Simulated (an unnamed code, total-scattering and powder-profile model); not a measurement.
# SrNiSO: what the settings do to G(r)

Space group Cmcm (no. 63), a = 4.2279 Å, b = 18.0257 Å, c = 3.9387 Å.

```csv
site,atom,x,y,z
4c,Sr,1/2,0.1472,1/4
4c,Ni,1/2,0.4427,1/4
4c,S,1/2,0.3210,1/4
4c,O,0,0.0470,1/4
```

The structure is made up (other elements in a known structure type) and was relaxed with DFT (PBE) in that symmetry; it need not be stable.

G(r) = 4πr[ρ(r) − ρ₀] is calculated in real space: each pair gives a Gaussian of variance (Ui + Uj)(1 − δ₂/r² + Qbroad²r²) and weight bi bj/⟨b⟩², damped by exp(−(Qdamp r)²/2) and cut at Qmax. Base settings: X-ray weights (bi = Z), Uiso Sr 0.0073, Ni 0.0082, S 0.0091, O 0.0087 Å², Qmax 22 Å⁻¹, Qdamp 0.045 Å⁻¹, Qbroad 0.02 Å⁻¹, δ₂ 1 Å², r up to 8.0 Å.

Maxima of clear prominence from the shortest distance on (24 at most), r in Å (G in Å⁻²): 1.97 (-0.1), 2.92 (2.1), 3.29 (2.3), 4.25 (1.1), 4.68 (1.9), 5.77 (2.6), 6.61 (1.4), 7.28 (0.9).

Change: Qmax removed.

Maxima: 1.97 (-0.1), 2.92 (2.1), 3.29 (2.3), 4.24 (1.2), 4.68 (1.9), 5.77 (2.6), 6.59 (1.4), 7.29 (0.9). Against the base, the maximum nearest 1.97 Å goes from -0.1 to -0.1 Å⁻² (shells may merge or split there), the r.m.s. of G beyond 5.6 Å goes from 0.99 to 1.00 and the largest change of G is +0.1 Å⁻², at 7.6 Å. Qmax sets the resolution: a lower cut widens all peaks alike and adds ripples of period 2π/Qmax.

Change: Qmax to 8.

Maxima: 2.00 (-0.3), 3.09 (2.3), 4.66 (1.0), 5.74 (1.0), 6.60 (1.3), 7.48 (0.8). Against the base, the maximum nearest 1.97 Å goes from -0.1 to -0.3 Å⁻² (shells may merge or split there), the r.m.s. of G beyond 5.6 Å goes from 0.99 to 0.73 and the largest change of G is -1.5 Å⁻², at 5.8 Å. Qmax sets the resolution: a lower cut widens all peaks alike and adds ripples of period 2π/Qmax.

Change: Qdamp to 0.08.

Maxima: 1.97 (-0.1), 2.92 (2.0), 3.29 (2.3), 4.25 (1.1), 4.68 (1.8), 5.77 (2.4), 6.60 (1.3), 7.28 (0.8). Against the base, the maximum nearest 1.97 Å goes from -0.1 to -0.1 Å⁻² (shells may merge or split there), the r.m.s. of G beyond 5.6 Å goes from 0.99 to 0.91 and the largest change of G is -0.2 Å⁻², at 5.8 Å. Qdamp scales G by exp(−(Qdamp r)²/2), so it lowers the near peaks least.

Change: δ₂ to 3.

Maxima: 1.94 (0.2), 2.92 (2.5), 3.30 (2.7), 4.25 (1.3), 4.68 (2.0), 5.77 (2.7), 6.60 (1.4), 7.28 (0.9). Against the base, the maximum nearest 1.97 Å goes from -0.1 to 0.2 Å⁻² (shells may merge or split there), the r.m.s. of G beyond 5.6 Å goes from 0.99 to 1.03 and the largest change of G is +0.4 Å⁻², at 2.9 Å. δ₂ narrows mostly the nearest peaks, as correlated motion does.

**Question.** One more setting was changed from the base, and the maxima became 1.95 (2.3), 2.86 (1.4), 3.29 (1.4), 4.28 (1.2), 4.65 (3.0), 5.79 (2.2), 6.58 (-0.2), 7.29 (1.2). Which, and how?

Against the base, the maximum nearest 1.97 Å goes from -0.1 to 2.3 Å⁻² (shells may merge or split there), the r.m.s. of G beyond 5.6 Å goes from 0.99 to 0.99 and the largest change of G is +2.3 Å⁻², at 1.9 Å. The change: the radiation to neutrons. Distances stay, weights change with bi bj.

Measured cost of a run of the study that this comes from (unnamed code, cell relaxation, PBE, spin-polarised, SrNiSO, 8 atoms, k-mesh 7×7×6, cutoff 420 eV): 4.2 min on 4 threads of Arm Neoverse V1, shared host.

[Logs are printed without paths, hosts, clocks, repeated set-up lines and the standing remarks that a program may print on its own settings, such as how far it seeks lower states.]

[A formula made up here can match a known compound.]
